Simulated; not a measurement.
**The substitutional impurity B_C in SiC (F-43m) at charge +1**

How does the lattice of SiC (F-43m) respond to B_C at charge +1, and which states lie at the filling edge? The model is a cell of 54 host atoms with 1 C taken out and 1 B put in.

Method: plane-wave PAW DFT, r2SCAN, HSE06 and PBE0; relaxation and single points of a defect supercell at fixed charge in a uniform background.

This is a report of a sequence of runs, with most program output left out.

In doubt: a hybrid run on one k-point (step 3), which bears on gaps, levels and energies.

**1. Starting point**

The cell holds 54 atoms: 27 Si, 26 C and 1 B. Its edges and angles: a = 9.242 Å, b = 9.242 Å, c = 9.242 Å, α = 60.0°, β = 60.0°, γ = 60.0°. It derives from SiC (space group F-43m). Nearest the centre at fractional (0.417, 0.417, 0.417): B28 at 0.00 Å, Si29 at 1.89 Å, Si33 at 1.89 Å, Si45 at 1.89 Å, Si27 at 1.89 Å, C46 at 3.08 Å, C34 at 3.08 Å, C16 at 3.08 Å. The cell carries charge +1.

Structure file:

```xyz
54
Lattice="0.0000 6.5349 6.5349 6.5349 0.0000 6.5349 6.5349 6.5349 0.0000" Properties=species:S:1:pos:R:3 pbc="T T T"
Si    0.0000    0.0000    0.0000
C     1.0891    1.0891    1.0891
Si    2.1783    2.1783    0.0000
C     3.2674    3.2674    1.0891
Si    4.3566    4.3566    0.0000
C     5.4457    5.4457    1.0891
Si    2.1783    0.0000    2.1783
C     3.2674    1.0891    3.2674
Si    4.3566    2.1783    2.1783
C     5.4457    3.2674    3.2674
Si    6.5349    4.3566    2.1783
C     7.6240    5.4457    3.2674
Si    4.3566    0.0000    4.3566
C     5.4457    1.0891    5.4457
Si    6.5349    2.1783    4.3566
C     7.6240    3.2674    5.4457
Si    8.7132    4.3566    4.3566
C     9.8023    5.4457    5.4457
Si    0.0000    2.1783    2.1783
C     1.0891    3.2674    3.2674
Si    2.1783    4.3566    2.1783
C     3.2674    5.4457    3.2674
Si    4.3566    6.5349    2.1783
C     5.4457    7.6240    3.2674
Si    2.1783    2.1783    4.3566
C     3.2674    3.2674    5.4457
Si    4.3566    4.3566    4.3566
B     5.4457    5.4457    5.4457
Si    6.5349    6.5349    4.3566
C     7.6240    7.6240    5.4457
Si    4.3566    2.1783    6.5349
C     5.4457    3.2674    7.6240
Si    6.5349    4.3566    6.5349
C     7.6240    5.4457    7.6240
Si    8.7132    6.5349    6.5349
C     9.8023    7.6240    7.6240
Si    0.0000    4.3566    4.3566
C     1.0891    5.4457    5.4457
Si    2.1783    6.5349    4.3566
C     3.2674    7.6240    5.4457
Si    4.3566    8.7132    4.3566
C     5.4457    9.8023    5.4457
Si    2.1783    4.3566    6.5349
C     3.2674    5.4457    7.6240
Si    4.3566    6.5349    6.5349
C     5.4457    7.6240    7.6240
Si    6.5349    8.7132    6.5349
C     7.6240    9.8023    7.6240
Si    4.3566    4.3566    8.7132
C     5.4457    5.4457    9.8023
Si    6.5349    6.5349    8.7132
C     7.6240    7.6240    9.8023
Si    8.7132    8.7132    8.7132
C     9.8023    9.8023    9.8023
```

The host's dielectric constants go in as inputs: 7.06 for the electrons alone, 10.43 with the ions, computed on the host (DFPT, PBEsol, on the r2SCAN cell), and a cell off the functional's own equilibrium shifts the ionic part.

The cell's shortest repeat is 9.2 Å.

**2. Relaxing the atoms, r2SCAN**

Each atom starts 0.05 Å or so off its site in a random direction: a symmetric start keeps its symmetry, and would miss off-centre moves and Jahn–Teller distortions. Forces are taken on a 2×2×2 shifted mesh. The cell holds 1 electron fewer than the neutral one, with a uniform background that keeps it neutral on the whole.

File qp1.relax/input.yaml:

```yaml
crystal:
  lattice:
    - [0.0, 2.17829624, 2.17829624]
    - [2.17829624, 0.0, 2.17829624]
    - [2.17829624, 2.17829624, 0.0]
  atoms:
    - { symbol: Si, position: [0.0, 0.0, 0.0] }
    - { symbol: C, position: [0.25, 0.25, 0.25] }
  supercell: [3, 3, 3]
  defects: [{ substitution: { at: 27, symbol: B } }]
total_charge: 1
basis:
  ecutwfc: 500
  xc_grid: 2
hamiltonian:
  xc: r2scan
  pseudopotentials: { kind: paw, paw: { folder: soft_1 } }
kpoints:
  mp_grid: { grid: [2, 2, 2], shift: [0.5, 0.5, 0.5] }
scf:
  occupations: { method: fixed }
  max_iter: 100
output:
  forces: true
  charged_corrections:
    epsilon: 7.06
    static_epsilon: 10.43
    defect_position: [0.416667, 0.416667, 0.416667]
relax:
  f_tol: 0.02
  max_steps: 60
  random_displacement: { amplitude: 0.05, seed: 8435 }
checkpoint:
  write: "../qp1.relax.run"
  compress: false
  write_wavefunctions: true
  write_every: 100000
```

The run is started by

```
dft run input.yaml --threads 8 --pin off --max-ram 18841MiB --backend cpu --events-out ev --progress --plain --runs-dir out
```

Elapsed: 94 s, on 8 threads of Arm Neoverse V2, shared host; peak memory 2.8 GiB.

Step by step:

```
step  energy less that of the first step (eV)  largest force component (eV/Å)
   1                                   0.0000                          2.0641
   2                                  -1.2247                          1.0841
   3                                  -1.5474                          1.4984
   4                                  -1.7509                          0.5350
   5                                  -1.7733                          0.1454
   6                                  -1.7761                          0.0387
   7                                  -1.7764                          0.0085
   8                                  -1.7764                          0.0036
   9                                  -1.7764                          0.0029
  10                                  -1.7764                          0.0025
```

The atoms that moved most (Å, from the sites as typed, ahead of the random displacement, the mean shift of all atoms taken out):

```
atom      dx      dy      dz  length
Si45  -0.021   0.054   0.056   0.081
Si33   0.036  -0.023   0.065   0.078
Si29   0.037   0.063  -0.023   0.077
Si27  -0.040  -0.038  -0.038   0.067
 B28  -0.001  -0.038  -0.041   0.056
 C10   0.001  -0.024  -0.025   0.035
 C22  -0.021  -0.003  -0.023   0.032
 C26  -0.021  -0.023  -0.003   0.031
```

The largest force component ends at 0.0025 eV/Å, within the tolerance of 0.02 eV/Å. The energy fell by 1.78 eV, counted from the randomly displaced start.

Neighbours of B28 at the end:

```
atom  distance (Å)
Si27         1.907
Si29         1.959
Si33         1.962
Si45         2.008
 C10         3.059
 C12         3.064
 C16         3.064
 C22         3.082
 C26         3.084
 C24         3.099
 C32         3.102
 C40         3.107
 C44         3.109
 C30         3.129
 C34         3.130
```

**3. Relaxation, HSE06**

A change of functional changes the forces, most of all where a carrier localises, so the structure is relaxed again under HSE06.

A first try with fixed occupations did not converge (100 cycles in all, 33 s). This run has a Fermi–Dirac width of 0.01 eV.

The sampling is now one point at (¼, ¼, ¼).

File qp1.hrelax_smeared/input.yaml:

```yaml
crystal:
  checkpoint: "../qp1.relax.run"
  host: checkpoint
total_charge: 1
basis:
  ecutwfc: 420
  xc_grid: 2
hamiltonian:
  xc: hse06
  pseudopotentials: { kind: paw, paw: { folder: soft_1 } }
kpoints:
  mp_grid: { grid: [1, 1, 1], shift: [0.25, 0.25, 0.25] }
scf:
  occupations: { method: fermi_dirac, width: 0.01 }
  max_iter: 100
output:
  forces: true
  charged_corrections:
    epsilon: 7.06
    static_epsilon: 10.43
    defect_position: [0.416667, 0.416667, 0.416667]
relax:
  f_tol: 0.03
  max_steps: 40
  escape_saddle: false
checkpoint:
  write: "../qp1.hrelax_smeared.run"
  compress: false
  write_wavefunctions: true
  write_every: 100000
```

It took 4.8 min on 8 threads; peak memory 1.5 GiB; 35 min of CPU time.

Step by step:

```
step  energy less that of the first step (eV)  largest force component (eV/Å)
   1                                   0.0000                          0.5477
   2                                  -0.0728                          0.8558
   3                                   0.7432                          2.8227
   4                                  -0.1743                          0.6434
   5                                  -0.1975                          0.4996
   6                                  -0.2406                          0.3685
   7                                  -0.2584                          0.2280
   8                                  -0.2673                          0.1323
   9                                  -0.2687                          0.0743
  10                                  -0.2690                          0.0168
  11                                  -0.2690                          0.0169
```

Relaxation step 3 was tried and not accepted.

The atoms that moved most (Å):

```
atom      dx      dy      dz  length
 B28   0.121  -0.093  -0.091   0.177
Si45  -0.056   0.056   0.056   0.097
Si33  -0.017  -0.012   0.042   0.047
Si29  -0.016   0.040  -0.013   0.045
Si27  -0.026  -0.019  -0.019   0.037
 C40   0.019  -0.016  -0.010   0.027
 C44   0.019  -0.010  -0.015   0.026
 C32   0.003  -0.008   0.020   0.022
```

The largest force component ends at 0.0169 eV/Å, within the tolerance of 0.03 eV/Å. The energy fell by 0.27 eV.

Neighbours of B28 at the end:

```
atom  distance (Å)
Si27         1.919
Si29         1.929
Si33         1.931
Si45         2.280
 C16         2.921
 C12         2.924
 C10         2.937
 C22         3.106
 C26         3.107
 C24         3.127
 C32         3.129
 C30         3.130
 C34         3.131
```

**4. Single point**

Defect states can disperse in a cell of this size, so the energy is taken again at a 2×2×2 shifted mesh, on the relaxed structure. This run also reports how far each state near the gap is spread.

The sampling is now a 2×2×2 shifted mesh.

File qp1.hyb/input.yaml:

```yaml
crystal:
  checkpoint: "../qp1.hrelax_smeared.run"
  host: checkpoint
total_charge: 1
basis:
  ecutwfc: 420
  xc_grid: 2
hamiltonian:
  xc: hse06
  pseudopotentials: { kind: paw, paw: { folder: soft_1 } }
kpoints:
  mp_grid: { grid: [2, 2, 2], shift: [0.5, 0.5, 0.5] }
scf:
  occupations: { method: fermi_dirac, width: 0.01 }
  max_iter: 100
output:
  forces: true
  charged_corrections:
    epsilon: 7.06
    static_epsilon: 10.43
    defect_position: [0.416667, 0.416667, 0.416667]
  eigenvalues: true
  eigenstates: { localisation: true }
  populations: true
checkpoint:
  read: "../qp1.hrelax_smeared.run"
  write: "../qp1.hyb.run"
  compress: false
  write_wavefunctions: false
  write_every: 100000
```

It took 4.7 min on 8 threads; peak memory 7.4 GiB.

Under HSE06 at a 2×2×2 shifted mesh the largest force component on this structure is 0.43 eV/Å, so it isn't at rest in these settings.

From eigenstates.tsv, first k-point; energies on the run's zero. The participation number counts the atoms that a state is spread over, of 54; bands count from 0.

```
spin  band  energy (eV)  occupation  participation  largest share on  share
both   101        8.057        2.00           36.9               C22   0.05
both   102        8.095        2.00           35.4               C18   0.05
both   103        8.439        2.00           32.3               B28   0.07
both   104        8.485        2.00           15.4               B28   0.19
both   105        8.568        2.00           33.8               B28   0.05
both   106        8.998        2.00           16.3               B28   0.18
both   107       10.158        0.00            7.9               B28   0.29
both   108       12.219        0.00           46.1              Si45   0.05
both   109       12.319        0.00           50.0              Si25   0.03
both   110       12.320        0.00           49.8              Si19   0.03
both   111       13.018        0.00           49.5              Si35   0.03
```

Under HSE06 at the first k-point of a 2×2×2 shifted mesh, the highest filled state is spread over 16 of 54 atoms, and the lowest empty one, 1.16 eV above it, is spread over 8 of 54 atoms.

Löwdin populations of the atoms near the centre, and their excess over far atoms of the same element, which can also hold differences between inequivalent host sites (the log counts sites from 0):

```
atom  distance from the centre (Å)  electrons  excess
 B28                          0.21      3.706       -
Si33                          1.97      3.053   0.105
Si29                          1.98      3.054   0.106
Si27                          1.99      3.048   0.100
Si45                          2.07      2.951   0.003
 C44                          3.06      4.901  -0.045
 C40                          3.07      4.900  -0.045
 C16                          3.08      4.886  -0.059
```

**5. Single point on the relaxed structure, PBE0**

PBE0 on the same structure is run to see how far the result rests on the functional.

qp1.hyb2/input.yaml, as its differences from qp1.hyb/input.yaml of step 4:

```diff
@@ -8,3 +8,3 @@
 hamiltonian:
-  xc: hse06
+  xc: pbe0
   pseudopotentials: { kind: paw, paw: { folder: soft_1 } }
@@ -22,7 +22,5 @@
   eigenvalues: true
-  eigenstates: { localisation: true }
-  populations: true
 checkpoint:
   read: "../qp1.hrelax_smeared.run"
-  write: "../qp1.hyb.run"
+  write: "../qp1.hyb2.run"
   compress: false
```

Wall time 6.2 min (8 threads); peak memory 7.6 GiB.

Under PBE0 at a 2×2×2 shifted mesh the largest force component on this structure is 0.44 eV/Å, so it isn't at rest in these settings. Filled and empty levels lie 0.83 eV apart.

**6. Results**

```
charge                                                                 : +1
total moment                                                           : none, the run has no spin polarisation
energy over the lowest state of this charge, uncorrected               : 0.05 eV
energy gained in the first finished relaxation of this state as set up : 1.78 eV, from the randomly displaced start
largest displacement from the ideal sites (HSE06)                      : 0.23 Å, counted against the far atoms
neighbours of B28 (HSE06)                                              : Si 1.92, Si 1.93, Si 1.93, Si 2.28, C 2.92, C 2.92, C 2.94 Å
move of B28 off its site                                               : 0.23 Å
highest filled state at the first k-point                              : spread over 16 of 54 atoms
lowest empty state at the first k-point                                : 1.16 eV above it, spread over 8 of 54 atoms
```

In words: At charge +1 the cell relaxes by 1.78 eV from its start (a figure that depends in part on that start) in its first finished relaxation; after the last one (HSE06) atoms stand up to 0.23 Å from the ideal sites; at the first k-point the highest filled state is spread over 16 of 54 atoms and the lowest empty one lies 1.16 eV above it. Another run of this charge, with another spin or start, lies 0.05 eV lower under PBE0 at a 2×2×2 shifted mesh, a margin that sampling or further relaxation can turn. The energy fell by 1.776 eV from the randomly displaced start; against the sites as typed, Si45 ends farthest off, by 0.08 Å, once the mean shift is taken out. Under HSE06, from the first step to the last the energy fell by 0.269 eV, and the largest move was 0.18 Å (B28). Judged within 0.08 Å, the space group went from Cm to R3m. Under HSE06 at a 2×2×2 shifted mesh the largest force component on this structure is 0.43 eV/Å, so it isn't at rest in these settings. Fixed occupations did not converge here, and a width of 0.01 eV did. Limits: the structures are those of HSE06; force components of up to 0.44 eV/Å remain in a run at the final settings.

[Logs are printed without paths, hosts, clocks, repeated set-up lines and the standing remarks that a program may print on its own settings, such as how far it seeks lower states.]

[Hosts, paths, dates, database ids (printed as entryN), source tags and the programs' standing remarks are cut or masked in the printed files.]

[A defect's name tells the site on which it was built; relaxed atoms can leave that site.]

[For some hosts the program warned that the k-mesh of the response run may be too coarse for force constants and the static dielectric constant; such warnings are not shown here.]
